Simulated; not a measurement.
**A faulty run on random alloy of the monoclinic HfO2-TiO2 line, x = 0.25 (96 atoms)**

Program: an electronic-structure code. The cell: 24 Hf, 64 O and 8 Ti.

The input, input.yaml:

```yaml
crystal:
  lattice:
    - [10.1515, 0.0, 0.0]
    - [0.0, 10.25025, 0.0]
    - [-1.75224, 0.0, 10.35986]
  atoms:
    - { symbol: Hf, position: [0.14077, 0.01866, 0.10298] }
    - { symbol: Hf, position: [0.35937, 0.27154, 0.14156] }
    - { symbol: Hf, position: [0.36579, 0.47866, 0.39662] }
    - { symbol: Hf, position: [0.13657, 0.233, 0.35002] }
    - { symbol: O, position: [0.03674, 0.16525, 0.17569] }
    - { symbol: O, position: [0.46054, 0.41566, 0.07481] }
    - { symbol: O, position: [0.46272, 0.33514, 0.32438] }
    - { symbol: O, position: [0.03942, 0.08576, 0.42447] }
    - { symbol: O, position: [0.22623, 0.37767, 0.23976] }
    - { symbol: O, position: [0.27383, 0.12848, 0.01102] }
    - { symbol: O, position: [0.27391, 0.12023, 0.25867] }
    - { symbol: O, position: [0.22283, 0.36969, 0.48998] }
    - { symbol: Ti, position: [0.1361, 0.02031, 0.6072] }
    - { symbol: Hf, position: [0.36342, 0.26948, 0.64429] }
    - { symbol: Hf, position: [0.36079, 0.48345, 0.8961] }
    - { symbol: Hf, position: [0.13719, 0.23052, 0.85805] }
    - { symbol: O, position: [0.03734, 0.1672, 0.67408] }
    - { symbol: O, position: [0.46219, 0.41377, 0.57583] }
    [... 72 atom lines left out ...]
    - { symbol: O, position: [0.9649, 0.83701, 0.82796] }
    - { symbol: O, position: [0.53845, 0.58229, 0.92182] }
    - { symbol: O, position: [0.72158, 0.8814, 0.73951] }
    - { symbol: O, position: [0.77811, 0.62747, 0.50916] }
    - { symbol: O, position: [0.77571, 0.6228, 0.76012] }
    - { symbol: O, position: [0.72497, 0.87103, 0.99034] }
kpoints:
  mp_grid: { grid: [1, 1, 1] }
hamiltonian:
  xc: pbe
scf:
  occupations: { method: fermi_dirac, width: 0.3 }
  n_extra_bands: 0
  max_iter: 100
output:
  forces: true
```

Started as:

```bash
$ dft run input.yaml --threads 4 --pin off --max-ram 8192MiB --backend cpu --events-out ev --progress --plain --runs-dir out
```

Log:

```text
Error: inconsistent input (scf.n_extra_bands, scf.occupations.method): n_bands = 552 leaves no empty band above the 552 bands per channel that the deck's 1104 electrons occupy, and the occupations search for the Fermi level (a smearing at a finite width, or tetrahedra): [...]
```

The job ended after 0.06 s (4 threads of Arm Neoverse V2, shared host; peak memory 0.085 GiB).

Q: Name the fault and the fix.

Too few bands: scf.n_extra_bands = 0, scf.occupations.method = "fermi_dirac" and scf.occupations.width = 0.3.

The fix is to take out scf.n_extra_bands.

The program refused it before any cycle.

[Logs are printed without paths, hosts, clocks, repeated set-up lines and the standing remarks that a program may print on its own settings, such as how far it seeks lower states.]

[Hosts, paths, dates, database ids (printed as entryN), source tags and the programs' standing remarks are cut or masked in the printed files.]
